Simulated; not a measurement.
**Vibrations at C_As in AlAs (F-43m)**

Aim: the vibrational modes that C_As brings to AlAs (F-43m) at charge −1. Model: a cell of 32 host atoms with 1 As taken out and 1 C put in, relaxed beforehand.

Method: plane-wave PAW DFT, LDA; finite-displacement force constants among the atoms nearest to a defect, the others at rest.

## 1. The structure

The cell holds 32 atoms: 16 Al, 15 As and 1 C. Its edges and angles: a = 9.750 Å, b = 9.750 Å, c = 9.750 Å, α = 109.5°, β = 109.5°, γ = 109.5°. It derives from AlAs (space group F-43m). Nearest the centre at fractional (0.000, 0.250, 0.000): C18 at 0.01 Å, Al2 at 2.00 Å, Al14 at 2.01 Å, Al1 at 2.01 Å, Al7 at 2.02 Å, As29 at 3.88 Å, As22 at 3.88 Å, As19 at 3.88 Å. The cell carries charge −1.

The cell's shortest repeat is 9.7 Å.

## 2. Vibrational modes, charge −1

Displacing only the atoms next to the defect is far cheaper than the whole cell and serves for modes that stay there; each atom costs up to six self-consistent solves.

The 5 atoms nearest to the defect's starting centre are displaced in turn, the others stay at rest.

phon.qm1/input.yaml reads:

```yaml
crystal:
  lattice:
    - [-5.62902907, 5.62902907, -5.62902907]
    - [5.62902907, 5.62902907, 5.62902907]
    - [5.62902907, -5.62902907, -5.62902907]
  atoms:
    - { symbol: Al, position: [7.379315e-05, 0.04390336093, 0.00149163658] }
    - { symbol: Al, position: [0.00011122001, 0.25013073956, 0.79526176389] }
    - { symbol: Al, position: [0.00011576061, 0.4961900863, 0.50302692794] }
    - { symbol: Al, position: [0.00010240425, 0.75165961002, 0.2475645962] }
    - { symbol: Al, position: [0.25555445389, 0.00407378359, 0.75546699265] }
    - { symbol: Al, position: [0.24617108589, 0.25009574155, 0.50300332972] }
    - { symbol: Al, position: [0.20633295582, 0.45635052441, 0.20771695423] }
    - { symbol: Al, position: [0.246181001, 0.75166289461, 0.00150813653] }
    - { symbol: Al, position: [0.4985837175, -0.00534355402, 0.49998597855] }
    - { symbol: Al, position: [0.50161351516, 0.25014629449, 0.24754853661] }
    - { symbol: Al, position: [0.501607004, 0.4961684601, 0.00147469422] }
    - { symbol: Al, position: [0.49856474307, 0.74861306711, 0.74601726336] }
    - { symbol: Al, position: [0.75402152501, 0.00407364448, 0.25696246447] }
    - { symbol: Al, position: [0.79394123553, 0.25014280632, 0.00150177147] }
    - { symbol: Al, position: [0.75403436922, 0.50559427073, 0.75543326939] }
    - { symbol: Al, position: [0.74464244853, 0.74859983728, 0.49997796282] }
    - { symbol: As, position: [6.84366e-05, 0.00428131431, 0.24438419028] }
    - { symbol: C, position: [0.00015356648, 0.25013230141, 0.00149330197] }
    - { symbol: As, position: [0.00011159077, 0.49304069344, 0.75568152966] }
    - { symbol: As, position: [0.00010800578, 0.75013704084, 0.50153249327] }
    - { symbol: As, position: [0.24296715796, 0.00429135453, 0.0015156113] }
    - { symbol: As, position: [0.24299007836, 0.25011814185, 0.75565239643] }
    - { symbol: As, position: [0.24593205006, 0.49592566821, 0.49022637364] }
    - { symbol: As, position: [0.24592744861, 0.73886185966, 0.24732726886] }
    - { symbol: As, position: [0.51137318877, 0.00725411247, 0.75861821985] }
    - { symbol: As, position: [0.50010986451, 0.25010551706, 0.50146467179] }
    - { symbol: As, position: [0.48883527736, 0.49597736511, 0.24731620085] }
    - { symbol: As, position: [0.5000859393, 0.75011504431, 0.00146925031] }
    - { symbol: As, position: [0.7572134485, 0.007233489, 0.51278019287] }
    - { symbol: As, position: [0.75426235136, 0.25014348442, 0.24441233737] }
    - { symbol: As, position: [0.75425383655, 0.49303335015, 0.00148879352] }
    - { symbol: As, position: [0.75719785659, 0.76140432218, 0.75859886933] }
  host:
    repeats: [1, 1, 1]
    atoms:
      - { symbol: Al, position: [0.0, 0.0, 0.0] }
      - { symbol: Al, position: [0.0, 0.25, 0.75] }
      # ... 30 more atoms of the perfect host
total_charge: -1
basis:
  ecutwfc: 420
  xc_grid: 2
hamiltonian:
  xc: lda
kpoints:
  mp_grid: { grid: [1, 1, 1] }
scf:
  occupations: { method: fermi_dirac, width: 0.01 }
  max_iter: 100
output: {}
checkpoint:
  read: "../qm1.relax_smeared.run"
  write: "../phon.qm1.run"
  compress: false
  write_wavefunctions: false
  write_every: 100000
phonons:
  supercell: [1, 1, 1]
  displaced_sites: [0, 1, 6, 13, 17]
```

Launch:

```console
dft run input.yaml --threads 4 --pin off --max-ram 7536MiB --backend cpu --events-out ev --progress --plain --runs-dir out
```

Numbers of over 12 decimals in the logs are rounded to 6 here.

The log of the run:

```text
[... repeated set-up lines and file paths are left out, and long positions are rounded to six places ...]
Engine: dft, aarch64-unknown-linux-gnu
Pseudopotentials: kind: paw
Pseudopotential: Al, paw, valence charge 3, recommended cutoff 420 eV (normal), Al.paw
Pseudopotential: As, paw, valence charge 15, recommended cutoff 420 eV (normal), As.paw
Pseudopotential: C, paw, valence charge 4, recommended cutoff 420 eV (normal), C.paw
Functional definition: SPW92
  exchange = slater_x
  correlation = pw_c
Crystal: 32 atoms, lattice volume = 713.445 Å³
Basis set: ecut = 420 eV, 13835 PW (Γ), exchange–correlation on 144×144×144 points (8 copies of the dense FFT grid, shifted against one another)
Bands: 171, of which v1, the nominal top of the filled ones, is band 139 counted from 1 (138 counted from 0)
Symmetry: 1 space group operations
k-points: 1
Non-local potential: Al, projectors of the file, l = 0: 2, l = 1: 2, l = 2: 1
Non-local potential: As, projectors of the file, l = 0: 2, l = 1: 2, l = 2: 3, l = 3: 1
Non-local potential: C, projectors of the file, l = 0: 2, l = 1: 2, l = 2: 1
PAW form: soft (Blöchl's): semilocal exchange-correlation on the pseudo side does not see the compensation charge
PAW frozen core: Al, regenerated for the run's functional, and the local potential with it (the file was generated under x = pbe(κ = 0.804, μ = 0.219515), c = pbe(β = 0.066725))
PAW frozen core: As, regenerated for the run's functional, and the local potential with it (the file was generated under x = pbe(κ = 0.804, μ = 0.219515), c = pbe(β = 0.066725))
PAW frozen core: C, regenerated for the run's functional, and the local potential with it (the file was generated under x = pbe(κ = 0.804, μ = 0.219515), c = pbe(β = 0.066725))
PAW one-centre angular grid: Al, 110 points (default); XC on 64 Gauss nodes
PAW one-centre angular grid: As, 590 points (default); XC on 64 Gauss nodes
PAW one-centre angular grid: C, 110 points (default); XC on 64 Gauss nodes
Initial density: read from a saved state, or passed on in memory by an earlier SCF of this step, an earlier step, the calling program or the single point that the run made first
Initial wavefunctions: those read from a saved state, or passed on in memory by an earlier step or the calling program
Functional: x = slater, c = lda
iter 1 solved again at ethr=1.37e-11 eV; its pass at ethr=3.10e-3 eV (dr2=3.82e-8 eV) is discarded
SCF iter   1: F=—  HF=-80057.261391 eV  |F-HF|=—  |Δ(HF+E_count)|=         —  Δρ=1.86e-6  dr2=3.81e-8  ethr=1.37e-11  ⟨swp⟩=2.0  Hψ=478  notcnv=0
preconditioner: auto → Resta (q_TF=auto, 2.332 Å⁻¹)  ε∞=4.6  [insulator: Δε(μ)=1.098 eV  Ē_g=8.333 eV  σ=0.010 eV  W_gap=1.00  n_scr=140 (ndim 8)  ℏωp=15.7 eV  f_vac=0.004  D(μ)=0.00/eV (n_scr^D=0)  ε∞_Penn≈4.6]
SCF iter   2: F=—  HF=-80057.261391 eV  |F-HF|=—  |Δ(HF+E_count)|=   1.38e-9  Δρ=1.23e-6  dr2=1.77e-8  ethr=1.37e-11  ⟨swp⟩=1.0  Hψ=171  notcnv=0
SCF iter   3: F=—  HF=-80057.261391 eV  |F-HF|=—  |Δ(HF+E_count)|=   1.48e-9  Δρ=1.93e-7  dr2=3.33e-10  ethr=6.38e-12  ⟨swp⟩=2.0  Hψ=213  notcnv=0
SCF iter   4: F=-80057.261391 eV  HF=-80057.261391 eV  |F-HF|=2.91e-11  |Δ(HF+E_count)|=  2.04e-10  Δρ=9.22e-8  dr2=5.77e-11  ethr=1.00e-12  ⟨swp⟩=5.0  Hψ=607  notcnv=0
SCF 1 converged in 4 iterations: F = -80057.261391 eV  dr2 = 5.77e-11
[...]
SCF 2 converged in 8 iterations: F = -80057.261375 eV  dr2 = 1.02e-12
[...]
SCF 3 converged in 4 iterations: F = -80057.261349 eV  dr2 = 1.32e-12
[...]
SCF 4 converged in 8 iterations: F = -80057.261377 eV  dr2 = 1.02e-12
[...]
SCF 5 converged in 4 iterations: F = -80057.261346 eV  dr2 = 1.32e-12
[...]
SCF 6 converged in 8 iterations: F = -80057.261373 eV  dr2 = 1.03e-12
[...]
SCF 7 converged in 4 iterations: F = -80057.261350 eV  dr2 = 1.32e-12
[...]
SCF 8 converged in 8 iterations: F = -80057.261378 eV  dr2 = 1.02e-12
[...]
SCF 9 converged in 4 iterations: F = -80057.261345 eV  dr2 = 1.33e-12
[...]
SCF 10 converged in 8 iterations: F = -80057.261347 eV  dr2 = 1.05e-12
[...]
SCF 11 converged in 4 iterations: F = -80057.261377 eV  dr2 = 1.38e-12
[...]
SCF 12 converged in 8 iterations: F = -80057.261346 eV  dr2 = 1.03e-12
[...]
SCF 13 converged in 4 iterations: F = -80057.261378 eV  dr2 = 1.39e-12
[...]
SCF 14 converged in 8 iterations: F = -80057.261353 eV  dr2 = 1.62e-12
[...]
SCF 27 converged in 4 iterations: F = -80057.261371 eV  dr2 = 1.39e-12
[...]
SCF 28 converged in 8 iterations: F = -80057.261372 eV  dr2 = 1.00e-12
[...]
SCF 29 converged in 4 iterations: F = -80057.261351 eV  dr2 = 1.33e-12
[...]
SCF 30 converged in 8 iterations: F = -80057.261350 eV  dr2 = 1.04e-12
[...]
SCF 31 converged in 4 iterations: F = -80057.261373 eV  dr2 = 1.40e-12
SCF converged after 4 iterations
Free energy (F): -80057.261391 eV
Harris-Foulkes:  -80057.261391 eV  (|F-HF|=2.91e-11)
Internal energy: -80057.261391 eV  (E = F + TS)
E sigma→0 (E₀):  -80057.261391 eV
Fermi energy:    6.705879 eV
--- Per-component energies (eV) ---
  E_band       = -4062.096663
  E_kinetic    = 2035.206199
  E_local      = -32272.271457  (includes V_loc(G=0)·N_el)
  E_nonlocal   = -9774.191346
  E_hartree    = 17182.941573
  E_xc         = -1869.213737
  E_vxc        = -1732.934072  (∫ρ·V_xc dr)
  E_paw        = -33499.382904  (= ΣΔE_a)
  E_vpaw       = 3316.210188  (= ΣTr[D̂ρ^β])
  E_aug_tail   = 0.000086  (compensation charges beyond the density's cutoff)
  E_ewald      = -21892.432551
  E_core_change = 32.082748  (= ΣΔE_core)
  E_smearing   = -0.000000  (= −TS)
  E_closure    = -0.000000  (closes the sum)
  E_deformation_potential = -12.858400  (in the stress; not in F)
  Σ components = -80057.261391   (vs F -80057.261391, Δ=0.00e0)
--- Forces (eV/Å), atoms counted from 1 ---
  atom   1  Al     0.00522439     0.00629200     0.00462195
  atom   2  Al     0.00662510    -0.00593808    -0.00636733
  [... 4 atoms left out ...]
  atom   7  Al    -0.00534716    -0.00564448     0.00537351
  [... 6 atoms left out ...]
  atom  14  Al    -0.00379737     0.00419596    -0.00462459
  [... 3 atoms left out ...]
  atom  18  C      0.00168303    -0.00162461     0.00220207
  atom  19  As    -0.00160812    -0.00156319    -0.00102331
  [... 2 atoms left out ...]
  atom  22  As     0.00064081    -0.00102345     0.00129547
  [... 2 atoms left out ...]
  atom  25  As     0.00133596     0.00164381    -0.00194467
  [... 3 atoms left out ...]
  atom  29  As     0.00102104     0.00073536    -0.00095869
  [... 2 atoms left out ...]
  atom  32  As     0.00142475     0.00070500    -0.00074155
  max |Σ_I F_I| component: 2.01e-7 eV/Å
--- Band table (eV) ---
  k-point 0: bands = ["-28.3987", "-28.3987", "-28.3986", "-28.3938", [... 163 left out ...] "11.6441", "11.6443", "11.6444", "11.8469"]
--- Phonons: 30 displaced members + reference (amplitude 0.0025 Å, Σ member SCF iterations 183) ---
  symmetry images taken by strict's conditions (phonons.symmetry_images: auto; settled by no image being taken that strict refuses)
  force constants formed among 5 of 32 sites (Al 0, Al 1, Al 6, Al 13, C 17); the other 27 at rest. The modes move the named sites alone.
  the frequencies, the zero-point energy and the sums are of the block with the acoustic sum rule laid on its rows. Row sums over every site: 6.0e-5 eV/Å² at the most
  transpose residual: 6.6e-5 eV/Å²
  largest component of a force at the reference: 6.6e-3 eV/Å on a named site, 3.6e-3 eV/Å on a site at rest
  frequencies among the named sites at Γ of the cell (cm⁻¹): 214.51 214.53 214.55 265.51 265.52 265.56 299.12 299.13 301.64 301.65 301.66 400.25 601.16 601.35 601.48
  unstable modes among the named sites: 0
  frequencies as built, with no sum rule (cm⁻¹): 214.51 214.53 214.55 265.50 265.52 265.56 299.12 299.12 301.63 301.65 301.66 400.25 601.16 601.35 601.48
  zero-point energy: 0.319112 eV/cell   skipped modes (ω ≤ 0): 0
  not written: the harmonic force-constant file, the file of eigenvectors (these modes' are written with the force constants), the density of states and the dispersion, which are of every site
```

The job ended after 15 min (4 threads of Arm Neoverse N1, shared host; peak memory 0.79 GiB; 7.7 min of CPU time).

In the SCF lines HF is the Harris–Foulkes energy and dr2 the Hartree energy of the density residual, in eV; the loop may stop once dr2 is under the threshold and the program's other checks hold. Hψ counts applications of the Hamiltonian.

Frequencies (cm⁻¹): 215, 215, 215, 266, 266, 266, 299, 299, 302, 302, 302, 400, 601, 601, 601.

The highest modes, neighbours within 0.3 cm⁻¹ together, with the atoms that hold the largest share of the mass-weighted motion:

```csv
mode (cm⁻¹),modes,mostly on,share
601,3,C18,0.82
400,1,4 Al atoms,1.00
302,3,4 Al atoms,0.98
299,2,4 Al atoms,1.00
266,3,4 Al atoms,1.00
```

Displacements in the mode at 601 cm⁻¹ (one member of the set), the longest set to 1:

```csv
atom,x,y,z
C18,0.63,0.75,0.19
Al1,-0.14,-0.15,-0.12
Al7,-0.11,-0.12,0.07
Al2,-0.01,-0.06,-0.03
Al14,-0.04,-0.04,-0.01
```

The same force constants with one atom's mass changed (harmonic; one of equivalent atoms and modes; a selection: the three modes with most weight on each atom were tried, and rows pass where the shift fits the atom's share).

```csv
atom,mass (u),new mass (u),mode (cm⁻¹),with the new mass (cm⁻¹),old over new
C18,12.011,13.003,602,582,1.033
C18,12.011,14.003,602,565,1.064
```

## 3. Outcome

- atoms displaced: 5
- highest modes: 601 (3 modes), 400, 302 (3 modes), 299 (2 modes) cm⁻¹
- highest mode lies on: C18, share 0.82

In words: The highest mode among the displaced atoms lies at 601 cm⁻¹, with a share of 0.82 on C18. More than 3 % above the host's highest zone-centre mode (394 cm⁻¹, from a linear-response run of the host's unit cell, which may be at another functional or a lower cutoff, so it is good to some per cent) lie 601 cm⁻¹ (3 modes, C18). A mode above the host's spectrum can't spread into the crystal, and holding atoms can only lower the highest mode, so that one is local unless the host has higher modes off the zone centre. In the relaxed cell the nearest neighbours of C18 are Al1 at 2.01 Å, Al7 at 2.01 Å and Al2 at 2.01 Å. Limits: harmonic modes at zero temperature, the far atoms held, one cell of 32 atoms sampled at the zone centre, and LDA's own bond lengths, which move frequencies by a few per cent.

[Logs are printed without paths, hosts, clocks, repeated set-up lines and the standing remarks that a program may print on its own settings, such as how far it seeks lower states.]

[Hosts, paths, dates, database ids (printed as entryN), source tags and the programs' standing remarks are cut or masked in the printed files.]

[For some hosts the program warned that the k-mesh of the response run may be too coarse for force constants and the static dielectric constant; such warnings are not shown here.]
